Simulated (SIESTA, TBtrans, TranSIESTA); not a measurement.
## Transport through two Ca(111) faces with their outer planes 2.6 Å apart, first of a series

Aim: the trend of the conductance over a series that starts from two Ca(111) faces with their outer planes 2.6 Å apart. The current runs along the third cell vector; the first and last atoms are layers of the leads.

Main program and level: SIESTA 5.4.2, TranSIESTA 5.4.2 and TBtrans 5.4.2; PBEsol, numerical atomic orbitals (DZP), PseudoDojo norm-conserving files converted to PSML; Green functions with half-infinite leads, in the first sound run; inputs show where later runs differ.

## Step 1: The structure

The cell holds 12 atoms: 12 Ca. Its edges and angles: a = 3.903 Å, b = 3.903 Å, c = 37.657 Å, α = 90.0°, β = 90.0°, γ = 60.0°. Regions: left electrode layer, 3 atoms (3 Ca); scattering region, 6 atoms (6 Ca); right electrode layer, 3 atoms (3 Ca). The structure's axis is c.

Structure file:

```xyz
12
Lattice="3.9032 0.0000 0.0000 1.9516 3.3803 0.0000 0.0000 0.0000 37.6567" Properties=species:S:1:pos:R:3 pbc="T T T"
Ca    0.0000    0.0000    1.5935
Ca    1.9516    1.1268    4.7805
Ca    3.9032    2.2535    7.9674
Ca    0.0000    0.0000   11.1544
Ca    1.9516    1.1268   14.3414
Ca    3.9032    2.2535   17.5284
Ca    0.0000    0.0000   20.1284
Ca    1.9516    1.1268   23.3153
Ca    3.9032    2.2535   26.5023
Ca    0.0000    0.0000   29.6893
Ca    1.9516    1.1268   32.8762
Ca    3.9032    2.2535   36.0632
```

## Step 2: One principal layer of the lead

The half-infinite leads enter through self-energies, which come from the Hamiltonian of one bulk principal layer. This run also gives the lead's Fermi level, to which the junction is matched.

The input, ELEC.fdf:

```
SystemLabel ELEC
NumberOfAtoms 3
NumberOfSpecies 1
%block ChemicalSpeciesLabel
  1 20 Ca
%endblock ChemicalSpeciesLabel
LatticeConstant 1.0 Ang
%block LatticeVectors
  3.903229 0.000000 0.000000
  1.951615 3.380296 0.000000
  0.000000 0.000000 9.560920
%endblock LatticeVectors
AtomicCoordinatesFormat Ang
%block AtomicCoordinatesAndAtomicSpecies
  0.000000 0.000000 1.593487 1
  1.951615 1.126765 4.780460 1
  3.903229 2.253531 7.967434 1
%endblock AtomicCoordinatesAndAtomicSpecies
XC.Functional GGA
XC.Authors PBEsol
PAO.BasisSize DZP
PAO.EnergyShift 0.01 Ry
PAO.SplitNorm 0.15
Mesh.Cutoff 300 Ry
ElectronicTemperature 300 K
Spin non-polarized
MaxSCFIterations 200
SCF.MustConverge true
SCF.DM.Tolerance 0.0001
SCF.H.Tolerance 0.001 eV
SCF.Mixer.Method Pulay
SCF.Mixer.Weight 0.05
SCF.Mixer.History 10
WriteMullikenPop 1
%block kgrid.MonkhorstPack
  8 0 0 0.0
  0 8 0 0.0
  0 0 10 0.0
%endblock kgrid.MonkhorstPack
Diag.ParallelOverK true
TS.HS.Save true
TS.DE.Save true
```

The run is started by

```sh
$ OMP_NUM_THREADS=1 mpirun -n 4 siesta ELEC.fdf > s0.lead.out
```

Output:

```text
[set-up: chosen lines alone; mixer, timer, moment and ruler lines and repeats of a warning are left out throughout]
                           *  WELCOME TO SIESTA  *
reinit: Reading from file ELEC.fdf
reinit: System Label: ELEC
Semicore shell(s) with  8 electrons included in the valence for Ca
%block PAO.Basis                 # Define Basis set
# WARNING: This information might be incomplete!
Ca                    4                    # Species label, number of l-shells
 n=3   0   1                         # n, l, Nzeta
   3.189
   1.000
 n=4   0   2                         # n, l, Nzeta
   8.378      6.374
   1.000      1.000
 n=3   1   1                         # n, l, Nzeta
   3.633
   1.000
 n=4   1   1                         # n, l, Nzeta
   8.378
   1.000
%endblock PAO.Basis
siesta: System type = bulk
initatomlists: Number of atoms, orbitals, and projectors:      3    27    54
redata: Spin configuration                          = none
redata: Mesh Cutoff                                 =   300.0000 Ry
redata: Max. number of SCF Iter                     =      200
Total number of electrons:    30.000000
siesta: k-grid: Number of k-points = 360
Attempting to read DM from file... Failed...
InitMesh: MESH = 36 x 36 x 100 = 129600
InitMesh: Mesh cutoff (required, used) =   300.000   302.345 Ry
[...]
iscf     Eharris(eV)        E_KS(eV)     FreeEng(eV)     dDmax    Ef(eV) dHmax(eV)
   scf:    1    -3144.329093    -3150.444355    -3150.449527  0.443684 -3.095324  2.311937
   scf:    2    -3150.484416    -3150.464451    -3150.469633  0.011005 -3.100824  2.167715
   scf:    3    -3150.718742    -3150.604598    -3150.609876  0.148614 -3.179508  0.027195
   scf:    4    -3150.600313    -3150.602656    -3150.607939  0.018021 -3.190504  0.260207
   scf:    5    -3150.606228    -3150.604612    -3150.609890  0.015929 -3.182226  0.005528
   scf:    6    -3150.604613    -3150.604613    -3150.609891  0.000096 -3.182316  0.004168
mix: Pulay -- inversion failed, > SVD [rank/size] 3 / 5
   scf:    7    -3150.604614    -3150.604613    -3150.609891  0.000261 -3.182176  0.000043
   scf:    8    -3150.604613    -3150.604613    -3150.609891  0.000002 -3.182174  0.000037
SCF Convergence by DM+H criterion
max |DM_out - DM_in|         :     0.0000021259
max |H_out - H_in|      (eV) :     0.0000374393
SCF cycle converged after 8 iterations
[...]
siesta: E_KS(eV) =            -3150.6046
[...]
Max    0.000325    constrained
[...]
siesta: Final energy (eV):
siesta:  Band Struct. =    -805.735270
siesta:       Kinetic =    1056.331579
siesta:       Hartree =     787.143041
siesta:         Edftu =       0.000000
siesta:       Eso     =       0.000000
siesta:    Ext. field =       0.000000
siesta:         Exch. =    -540.566298
siesta:         Corr. =     -43.992469
siesta:     Bulk bias =       0.000000
siesta:   Exch.-corr. =    -584.558767
siesta:  Ion-electron =   -2882.881884
siesta:       Ion-ion =   -1526.638583
siesta:       Ekinion =       0.000000
siesta: D3 dispersion =       0.000000
siesta:         Total =   -3150.604613
siesta:         Fermi =      -3.182174
[...]
WARNING: BASIS_ENTHALPY and BASIS_HARRIS_ENTHALPY files are deprecated. They will be removed in future releases.
[...]
Mulliken Atomic Populations:
Atom #   charge [q] valence [e]  Species
     1     0.000006    9.999994  Ca
     2    -0.000012   10.000012  Ca
     3     0.000006    9.999994  Ca
--------------------
 Total    -0.000000
[...]
Job completed
Job completed
```

Run time: 2.2 s. Hardware: 4 MPI ranks of Arm Neoverse V2, shared host; peak memory 0.66 GiB.

This step gave:

```yaml
free_energy: -3150.6099 eV
fermi_energy: -3.182 eV
orbitals: 27
largest_coupling_past_the_next_principal_layer: 0 eV
```

SIESTA lists orbital radii in bohr. The longest on the lead's atoms, 8.38 bohr, is 4.43 Å, so two such orbitals overlap up to 8.87 Å; the nearest atoms of layers two apart are 12.95 Å apart. The projectors of the pseudopotentials let the Hamiltonian reach a little farther than the overlap.

The open system couples each principal layer to its neighbours alone. The stored Hamiltonian has no element past the next layer.

## Step 3: The junction at zero bias, case gap 2.6 Å

This step: PBEsol, numerical atomic orbitals (DZP), PseudoDojo norm-conserving files converted to PSML; open system by non-equilibrium Green functions (TranSIESTA 5.4.2).

Now the junction itself. A periodic cycle gives a start, then the density is found from Green functions with open boundaries, summed on a complex contour that starts below the deepest valence shell.

The input, DEV.fdf:

```
SystemLabel DEV
NumberOfAtoms 12
NumberOfSpecies 1
%block ChemicalSpeciesLabel
  1 20 Ca
%endblock ChemicalSpeciesLabel
LatticeConstant 1.0 Ang
%block LatticeVectors
  3.903229 0.000000 0.000000
  1.951615 3.380296 0.000000
  0.000000 0.000000 37.656708
%endblock LatticeVectors
AtomicCoordinatesFormat Ang
%block AtomicCoordinatesAndAtomicSpecies
  0.000000 0.000000 1.593487 1
  1.951615 1.126765 4.780460 1
  3.903229 2.253531 7.967434 1
  0.000000 0.000000 11.154407 1
  1.951615 1.126765 14.341381 1
  3.903229 2.253531 17.528354 1
  0.000000 0.000000 20.128354 1
  1.951615 1.126765 23.315328 1
  3.903229 2.253531 26.502301 1
  0.000000 0.000000 29.689275 1
  1.951615 1.126765 32.876248 1
  3.903229 2.253531 36.063222 1
%endblock AtomicCoordinatesAndAtomicSpecies
XC.Functional GGA
XC.Authors PBEsol
PAO.BasisSize DZP
PAO.EnergyShift 0.01 Ry
PAO.SplitNorm 0.15
Mesh.Cutoff 300 Ry
ElectronicTemperature 300 K
Spin non-polarized
MaxSCFIterations 200
SCF.MustConverge true
SCF.DM.Tolerance 0.002
SCF.H.Tolerance 0.03 eV
TS.SCF.DM.Tolerance 0.0001
TS.SCF.H.Tolerance 2.205e-04 Ry
SCF.Mixer.Method Pulay
SCF.Mixer.Weight 0.05
SCF.Mixer.History 10
WriteMullikenPop 1
%block kgrid.MonkhorstPack
  8 0 0 0.0
  0 8 0 0.0
  0 0 2 0.0
%endblock kgrid.MonkhorstPack
%block TS.Elecs
  Left
  Right
%endblock TS.Elecs
%block TS.Elec.Left
  HS ELEC.TSHS
  DM-init bulk
  chemical-potential Left
  semi-inf-direction -A3
  electrode-position 1
  bulk true
  Eta 0.0001 eV
  Out-of-core true
  tbt.Out-of-core false
%endblock TS.Elec.Left
%block TS.Elec.Right
  HS ELEC.TSHS
  DM-init bulk
  chemical-potential Right
  semi-inf-direction +A3
  electrode-position end -1
  bulk true
  Eta 0.0001 eV
  Out-of-core true
  tbt.Out-of-core false
%endblock TS.Elec.Right
%block TS.ChemPots
  Left
  Right
%endblock TS.ChemPots
%block TS.ChemPot.Left
  mu V/2
  contour.eq
    begin
      C-Left
      T-Left
    end
%endblock TS.ChemPot.Left
%block TS.Contour.C-Left
  part circle
  from -70.0 eV + V/2 to -10 kT + V/2
  points 40
  method g-legendre
%endblock TS.Contour.C-Left
%block TS.Contour.T-Left
  part tail
  from prev to inf
  points 10
  method g-fermi
%endblock TS.Contour.T-Left
%block TS.ChemPot.Right
  mu -V/2
  contour.eq
    begin
      C-Right
      T-Right
    end
%endblock TS.ChemPot.Right
%block TS.Contour.C-Right
  part circle
  from -70.0 eV - V/2 to -10 kT - V/2
  points 40
  method g-legendre
%endblock TS.Contour.C-Right
%block TS.Contour.T-Right
  part tail
  from prev to inf
  points 10
  method g-fermi
%endblock TS.Contour.T-Right
TS.Elecs.Neglect.Principal true
TS.Contours.Eq.Pole 2.5 eV
%block TS.Contours.nEq
  neq
%endblock TS.Contours.nEq
%block TS.Contour.nEq.neq
  part line
  from -|V|/2 - 5 kT to |V|/2 + 5 kT
  delta 0.02 eV
  method mid-rule
%endblock TS.Contour.nEq.neq
Diag.ParallelOverK true
SaveElectrostaticPotential true
DM.UseSaveDM true
SolutionMethod transiesta
TS.Voltage 0 eV
TS.SCF.dQ.Converge false
TS.Contours.nEq.Eta 0.005 eV
```

The run is started by

```sh
$ OMP_NUM_THREADS=1 mpirun -n 4 siesta DEV.fdf > s0.scf0.out
```

Output:

```text
[set-up: chosen lines alone; mixer, timer, moment and ruler lines and repeats of a warning are left out throughout]
                           *  WELCOME TO SIESTA  *
reinit: Reading from file DEV.fdf
reinit: System Label: DEV
Semicore shell(s) with  8 electrons included in the valence for Ca
# WARNING: This information might be incomplete!
siesta: System type = bulk
initatomlists: Number of atoms, orbitals, and projectors:     12   108   216
redata: Spin configuration                          = none
redata: Mesh Cutoff                                 =   300.0000 Ry
redata: Max. number of SCF Iter                     =      200
Total number of electrons:   120.000000
siesta: k-grid: Number of k-points = 77
Electrode: Left has very few k-points in the semi-infinite direction, at least 20 is recommended.
ts: Voltage                                         =    0.0000 Volts
ts: Electronic temperature                          =  300.000000 K
ts: Solution method                                 =    BTD
ts:           >> Electrodes <<
ts: >> Left
ts:   Semi-infinite direction for electrode         = negative wrt. E3
ts:   Chemical shift                                =    0.000000 eV
ts:   Electronic temperature                        =  300.000000 K
ts:   Bulk H, S in electrode region                 =    T
ts: >> Right
ts:   Semi-infinite direction for electrode         = positive wrt. E3
ts:   Chemical shift                                =    0.000000 eV
ts:   Electronic temperature                        =  300.000000 K
ts:   Bulk H, S in electrode region                 =    T
ts:            >> Residual contour <<
ts:    Number of poles                              =   16
ts:          >> Equilibrium contour <<
 Left principal cell is perfect!
 Right principal cell is perfect!
Attempting to read DM, EDM from TSDE file... Failed...
Attempting to read DM from file... Failed...
transiesta: Initialization run using siesta
InitMesh: MESH = 36 x 36 x 400 = 518400
InitMesh: Mesh cutoff (required, used) =   300.000   311.844 Ry
[...]
iscf     Eharris(eV)        E_KS(eV)     FreeEng(eV)     dDmax    Ef(eV) dHmax(eV)
   scf:    1   -12573.611598   -12601.124746   -12601.136728  0.452946 -3.081875  5.959006
   scf:    2   -12599.168286   -12600.645428   -12600.658127  0.080156 -3.174801 10.558426
   scf:    3   -12600.643609   -12601.207434   -12601.219662  0.083170 -3.100956  6.607486
   scf:    4   -12601.248853   -12601.228734   -12601.240994  0.009467 -3.115268  6.912503
   scf:    5   -12602.147348   -12601.791065   -12601.804253  0.144446 -3.451029  1.154976
   scf:    6   -12601.856853   -12601.830156   -12601.843286  0.059557 -3.533808  0.330412
   scf:    7   -12601.820153   -12601.829197   -12601.842117  0.013290 -3.529036  0.901736
   scf:    8   -12601.834466   -12601.832682   -12601.845643  0.004157 -3.533976  0.316690
   scf:    9   -12601.833270   -12601.833030   -12601.846008  0.001557 -3.535528  0.179639
   scf:   10   -12601.823859   -12601.830438   -12601.843528  0.009686 -3.545622  0.713131
   scf:   11   -12601.832328   -12601.833241   -12601.846182  0.008373 -3.539928  0.156814
   scf:   12   -12601.833325   -12601.833300   -12601.846254  0.001083 -3.543639  0.085446
   scf:   13   -12601.833330   -12601.833335   -12601.846299  0.000955 -3.545378  0.006546
SCF Convergence by DM+H criterion
max |DM_out - DM_in|         :     0.0009546357
max |H_out - H_in|      (eV) :     0.0065462158
SCF cycle converged after 13 iterations
[...]
*  WELCOME TO TRANSIESTA  *
[...]
transiesta: Initializing bulk DM in electrodes.
[...]
transiesta: Charge distribution, target =    120.00000
Total charge                  [Q]  :    119.99278
Device                        [D]  :     59.78673
Left                          [E1] :    29.77627
Left                 / device [C1] :     0.21489
Right                         [E2] :    29.77627
Right                / device [C2] :     0.21489
Other                         [O]  :      0.22373
Excess charge                [dQ]  : -7.22161E-03
ts-q:         D        E1        C1        E2        C2         dQ
ts-q:    59.776    29.776     0.235    29.776     0.235  0.210E-01
[...]
iscf     Eharris(eV)        E_KS(eV)     FreeEng(eV)     dDmax    Ef(eV) dHmax(eV)
ts-scf:    1   -15243.045802   -15242.783585   -15242.783585  0.016672 -3.545378  0.243354
ts-q:    59.748    29.776     0.218    29.776     0.218 -0.407E-01
ts-scf:    2   -15241.994591   -15242.418198   -15242.418198  0.008868 -3.545378  0.696173
ts-q:    59.775    29.776     0.226    29.776     0.226  0.344E-02
ts-scf:    3   -15242.879535   -15242.644639   -15242.644639  0.008114 -3.545378  0.231746
ts-q:    59.772    29.776     0.227    29.776     0.227  0.236E-02
ts-scf:    4   -15242.661008   -15242.653172   -15242.653172  0.002223 -3.545378  0.029397
ts-q:    59.773    29.776     0.226    29.776     0.226  0.751E-03
ts-scf:    5   -15242.614402   -15242.634107   -15242.634107  0.001107 -3.545378  0.021967
ts-q:    59.773    29.776     0.226    29.776     0.226  0.718E-03
ts-scf:    6   -15242.632668   -15242.633397   -15242.633397  0.000168 -3.545378  0.009466
ts-q:    59.775    29.776     0.225    29.776     0.225  0.122E-02
ts-scf:    7   -15242.621503   -15242.627358   -15242.627358  0.000877 -3.545378  0.012359
ts-q:    59.774    29.776     0.225    29.776     0.225 -0.422E-03
ts-scf:    8   -15242.602145   -15242.615072   -15242.615072  0.000307 -3.545378  0.010308
ts-q:    59.774    29.776     0.225    29.776     0.225  0.956E-03
ts-scf:    9   -15242.636728   -15242.625644   -15242.625644  0.000321 -3.545378  0.006449
ts-q:    59.773    29.776     0.223    29.776     0.223 -0.432E-02
ts-scf:   10   -15242.548494   -15242.588188   -15242.588188  0.000942 -3.545378  0.055982
mix: Pulay -- inversion failed, > SVD [rank/size] 7 / 9
ts-q:    59.774    29.776     0.225    29.776     0.225  0.470E-03
ts-scf:   11   -15242.660281   -15242.623367   -15242.623367  0.000906 -3.545378  0.000260
ts-q:    59.774    29.776     0.225    29.776     0.225  0.576E-03
ts-scf:   12   -15242.624629   -15242.623978   -15242.623978  0.000031 -3.545378  0.001850
SCF Convergence by DM+H criterion
max |DM_out - DM_in|         :     0.0000307828
max |H_out - H_in|      (eV) :     0.0018501950
     Q(TS) - Q(dev)          :     0.0005756485
SCF cycle converged after 12 iterations
[...]
siesta: E_KS(eV) =           -12601.8279
[...]
Max    1.597117    constrained
[...]
Max    1.597117    constrained
[...]
transiesta: Charge distribution, target =    120.00000
Total charge                  [Q]  :    120.00058
Device                        [D]  :     59.77406
Left                          [E1] :    29.77627
Left                 / device [C1] :     0.22512
Right                         [E2] :    29.77627
Right                / device [C2] :     0.22512
Other                         [O]  :      0.22373
Excess charge                [dQ]  :  5.75649E-04
[...]
siesta: Final energy (eV):
siesta:  Band Struct. =   -3269.750631
siesta:       Kinetic =    4228.718524
siesta:       Hartree =    3153.775355
siesta:         Edftu =       0.000000
siesta:       Eso     =       0.000000
siesta:    Ext. field =       0.000000
siesta:         Exch. =   -2163.271797
siesta:         Corr. =    -176.129616
siesta:     Bulk bias =       0.000000
siesta:   Exch.-corr. =   -2339.401413
siesta:  Ion-electron =  -11590.594905
siesta:       Ion-ion =   -6054.325458
siesta:       Ekinion =       0.000000
siesta: D3 dispersion =       0.000000
siesta:         Total =  -12601.827897
ts:         E-dN  =       0.000000
ts:     Band Stru =   -1634.144938
ts:       Kinetic =    2117.268027
ts:      Ion-elec =  -12119.940489
ts:         Total =  -15242.623978
siesta:         Fermi =      -3.545378
siesta: Atomic forces (eV/Ang):
siesta:      1    0.000000    0.000000    0.000558
siesta:      2   -0.000000    0.000000    0.012261
siesta:      3    0.000001    0.000000    0.018010
siesta:      4   -0.000000   -0.000000   -0.011378
siesta:      5   -0.000000    0.000000   -0.030173
siesta:      6    0.000002   -0.000000   -1.597116
siesta:      7   -0.000001   -0.000000    1.597117
siesta:      8   -0.000000    0.000000    0.030166
siesta:      9    0.000001   -0.000000    0.011372
siesta:     10   -0.000001   -0.000001   -0.018001
siesta:     11   -0.000000    0.000000   -0.012258
siesta:     12    0.000000   -0.000000   -0.000559
siesta: ----------------------------------------
siesta:    Tot    0.000000    0.000000   -0.000001
[...]
WARNING: BASIS_ENTHALPY and BASIS_HARRIS_ENTHALPY files are deprecated. They will be removed in future releases.
[...]
Mulliken Atomic Populations:
Atom #   charge [q] valence [e]  Species
     1     0.000006    9.999994  Ca
     2    -0.000104   10.000104  Ca
     3    -0.000600   10.000600  Ca
     4    -0.001987   10.001987  Ca
     5     0.021275    9.978725  Ca
     6    -0.018879   10.018879  Ca
     7    -0.018881   10.018881  Ca
     8     0.021275    9.978725  Ca
     9    -0.001985   10.001985  Ca
    10    -0.000600   10.000600  Ca
    11    -0.000104   10.000104  Ca
    12     0.000006    9.999994  Ca
--------------------
 Total    -0.000576
[...]
Job completed
Job completed
```

The job ended after 15 s (4 MPI ranks; peak memory 0.8 GiB).

This step gave:

* orbitals: 108
* excess charge of the open region: 5.76e-4 e

The open region is not held to a fixed charge; it ends 5.8e-4 electron over neutrality, which is small. The largest force on an atom between the electrode layers and over 3 Å from them is 1.6 eV/Å, so this geometry lies well off its minimum at this level.

(Continued in part 2 of 3.)

[Logs are printed without paths, hosts, clocks, repeated set-up lines and the standing remarks that a program may print on its own settings, such as how far it seeks lower states.]

[Hosts, paths, dates, database ids (printed as entryN), source tags and the programs' standing remarks are cut or masked in the printed files.]

[The hand estimate by Mott's formula is printed only where it lies within 25 % of the full integral.]
